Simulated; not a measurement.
# SnGe (model cell, started as rocksalt type): a soft mode frozen in, part 3 of 3

Wanted: the energy along a soft mode of SnGe (model cell, started as rocksalt type) and the structure at the end.

DFT PBEsol, scalar-relativistic, plane waves, PAW; PAW set soft_1.

So far. Step 5 (Energy along the mode, all amplitudes (two of the runs …): The lowest of the steps tried is at 0.14 Å, 0.296 meV/atom below the parent; the bottom of the well need not coincide with a step. Step 7 (The new phase in its own primitive cell): The largest force component left is 0.24 meV/Å and the pressure is 0.003 GPa, within the tolerances set. The cell now holds 22.59 Å³/atom. The relaxed cell has a, b, c = 5.648, 6.090, 5.253 Å (conventional setting).

The structure was built from a prototype and need not be the compound's stable phase.

### 8. Modes of the new phase, k-mesh 10×10×8

A relaxed structure may still be a saddle point, so its zone-centre modes are computed. No field response is asked, since the mesh shows no gap.

input.yaml reads:

```yaml
crystal:
  lattice:
    - [2.8241015402, -3.04520327, 0.0]
    - [2.8241015402, 3.04520327, 0.0]
    - [0.0, 0.0, 5.2525431392]
  atoms:
    - { symbol: Ge, position: [0.3868327334, 0.6131672666, 0.25] }
    - { symbol: Ge, position: [0.6131672666, 0.3868327334, 0.75] }
    - { symbol: Sn, position: [0.1431266864, 0.8568733136, 0.75] }
    - { symbol: Sn, position: [0.8568733136, 0.1431266864, 0.25] }
kpoints:
  mp_grid: { grid: [10, 10, 8] }
hamiltonian:
  xc: pbesol
  pseudopotentials: { kind: paw, paw: { folder: soft_1 }, xc_functional: pbe }
scf:
  occupations: { method: methfessel_paxton, width: 0.2 }
output:
  eigenvalues: true
phonons:
  method: dfpt
```

Command:

```sh
dft run input.yaml --threads 4 --pin off --max-ram 10240MiB --backend cpu --events-out ev --progress --plain --runs-dir out
```

Numbers of over 12 decimals in the logs are rounded to 6 here.

Output:

```text
zone centre: on kpoints.mp_grid the ground state, and the responses unless they are solved on pairs of k-points, stand on 155 of the mesh's 800 k-points, reduced under 4 symmetry operations, with k and −k counted as one. Each operation leaves every solved displacement unchanged or reverses it
[...]
Crystal: 4 atoms, lattice volume = 90.343 Å³
Basis set: ecut = 420 eV, 1755 PW (Γ), exchange–correlation on 60×60×72 points (8 copies of the dense FFT grid, shifted against one another)
Bands: 34, of which v1, the nominal top of the filled ones, is band 28 counted from 1 (27 counted from 0)
Symmetry: 8 space group operations
k-points: 155 of 800 (irreducible under 4 space group operations, time reversal used)
[...]
SCF iter   1: F=—  HF=-20406.334688 eV  |F-HF|=—  |Δ(HF+E_count)|=         —  Δρ=1.66e-2  dr2=2.44e-1  ethr=3.10e-3  ⟨swp⟩=6.0  Hψ=20894  notcnv=0
[...]
SCF iter  11: F=-20406.280640 eV  HF=-20406.280640 eV  |F-HF|=3.64e-12  |Δ(HF+E_count)|=  7.28e-12  S|Δr|=    0.00e0  Δρ=2.68e-8  dr2=8.66e-13  ethr=1.00e-12  ⟨swp⟩=9.7  Hψ=24445  notcnv=0
SCF 1 converged in 11 iterations: F = -20406.280640 eV  dr2 = 8.66e-13
[...]
DFPT response loops at Γ: preconditioner auto → Kerker (q_TF=auto, 2.519 Å⁻¹) (partly filled bands, converged f_vac=0.000); β = 1.00, the filter's whole step (`scf.mixing.beta` (0.50) is not read by the response loops under this deck's `scf.mixing.preconditioner`; to damp them name `kerker` or `kerker_dos`, under which they read `scf.mixing.beta`, and type it under 1.00, their step now; both keys bind the ground state too); Broyden in place of MSR1
SCF converged after 11 iterations
[...]
Free energy (F): -20406.280640 eV
[...]
Internal energy: -20406.282083 eV  (E = F + TS)
E sigma→0 (E₀):  -20406.281001 eV
Entropy (-TS):   0.001442 eV (0.361 meV/atom)
Fermi energy:    10.935929 eV
[...]
--- Band table (eV; the first three rows and the last of 155) ---
  k-point 0: bands = [... 24 lower, 6.5127, 8.9269, 9.0304, 11.6082, 11.7217, 13.0586, 13.3076, 14.7803, ... 2 higher]
  k-point 1: bands = [... 24 lower, 6.7031, 8.9547, 9.0514, 10.8868, 11.0150, 13.8505, 14.1479, 14.9410, ... 2 higher]
  k-point 2: bands = [... 24 lower, 8.0209, 9.0265, 9.1025, 9.8778, 10.0088, 14.7107, 14.7405, 14.7565, ... 2 higher]
  k-point 154: bands = [... 24 lower, 5.9360, 5.9360, 6.8443, 6.8443, 14.0660, 14.0660, 15.4637, 15.4637, ... 2 higher]
--- Phonons (Γ-DFPT): 6 representative perturbations + reference, on 155 of 800 k-points (Σ response iterations 18) ---
  k mesh reduced under 4 symmetry operations, with k and −k counted as one. Each operation leaves every solved displacement unchanged or reverses it
  ASR residual: 5.698e-5 → 0.000e0 eV/Å²; symmetrization residual: 1.253e-5 eV/Å²
  ASR residual per site (eV/Å²): 5.20e-5 5.20e-5 5.70e-5 5.70e-5
  Γ frequencies (cm⁻¹): 0.00 0.00 0.00 33.32 40.78 78.71 94.25 112.30 116.38 125.28 161.70 167.90
  non-analytic LO–TO correction: not included (Born effective charges unavailable; polar crystals: no LO–TO splitting at Γ)
```

Run time: 70 s. Hardware: 4 threads of Arm Neoverse V2, shared host; peak memory 1.7 GiB.

Numbers from this step:

- sum-rule residual before enforcement: 5.70e-5 eV/Å²
- point group: mmm
- highest optical mode at the zone centre (no LO-TO term): 167.9 cm⁻¹
- lowest optical zone-centre mode: 33.32 cm⁻¹

Patterns of degenerate modes are one choice out of their space. The modes at Γ (shares of kinetic energy by element, %):

| mode | frequency (cm⁻¹) | symmetry | Ge % | Sn % |
| --- | --- | --- | --- | --- |
| 1 | 0.0 | acoustic | 38 | 62 |
| 2 | 0.0 | acoustic | 38 | 62 |
| 3 | 0.0 | acoustic | 38 | 62 |
| 4 | 33.3 | Ag | 49 | 51 |
| 5 | 40.8 | B1g | 33 | 67 |
| 6 | 78.7 | B3g | 55 | 45 |
| 7 | 94.2 | B1u | 62 | 38 |
| 8 | 112.3 | B2u | 62 | 38 |
| 9 | 116.4 | Ag | 51 | 49 |
| 10 | 125.3 | B3g | 45 | 55 |
| 11 | 161.7 | B3u | 62 | 38 |
| 12 | 167.9 | B1g | 67 | 33 |

Displacements in mode 4 (33.3 cm⁻¹), the largest set to 1:
```
Ge1  0.00  1.00  0.00
Ge2  0.00 -1.00  0.00
Sn3  0.00 -0.80  0.00
Sn4  0.00  0.80  0.00
```

Displacements in mode 12 (167.9 cm⁻¹), the largest set to 1:
```
Ge1 -1.00  0.00  0.00
Ge2  1.00  0.00  0.00
Sn3 -0.55  0.00  0.00
Sn4  0.55  0.00  0.00
```

Before it was imposed, the acoustic sum rule was missed by 5.7e-5 eV/Å². Small misses are needed for a sound result but don't prove that mesh and cutoff are converged. The lowest optical mode is real, 33.3 cm⁻¹.

### 9. Results

| Property | Result |
| --- | --- |
| unstable mode of the parent | q = (0, -0.5, -0.5), 12i cm⁻¹ |
| depth at the lowest point sampled | 0.296 meV/atom |
| largest atomic shift at that point | 0.14 Å |
| space group reached (within 0.01 Å) | Cmcm |
| energy gained over the parent (first relaxation, on the mesh of the frozen mode) | 18.4 meV/atom |
| volume per atom, phase reached | 22.6 Å³ |
| lowest optical zone-centre mode, phase reached | 33.3 cm⁻¹ |
| highest optical mode at the zone centre (no LO-TO term), phase reached | 168 cm⁻¹ |

Along this mode the structure falls into Cmcm, 18.4 meV/atom below the parent. At the parent's cell the well is 0.296 meV/atom deep on the steps tried, with its lowest point at a shift of 0.14 Å. Relaxing atoms and cell changes the gain by +18.09 meV/atom against the lowest step (energies at zero smearing). Most of the total comes from this relaxation. The new phase has no imaginary mode at the zone centre of its cell; other wavevectors were not checked. How so shallow a well moves with the k mesh was not tested. Of the 3 patterns followed to their end from this parent, this one reaches the lowest energy. Each path keeps the symmetry of its pattern, so a lower phase may lie along a pattern not tried. With no gap, or one that is small against the smearing, the frequencies hang on the k mesh and the smearing, most of all near Kohn anomalies. Spin-orbit coupling is left out, which can matter for the heavy elements here. The PAW files were made for PBE and serve the other functionals too. The starting cell was built on a prototype and not taken from a measurement, so the phase need not exist.

[Logs are printed without paths, hosts, clocks, repeated set-up lines and the standing remarks that a program may print on its own settings, such as how far it seeks lower states.]

[Hosts, paths, dates, database ids (printed as entryN), source tags and the programs' standing remarks are cut or masked in the printed files.]
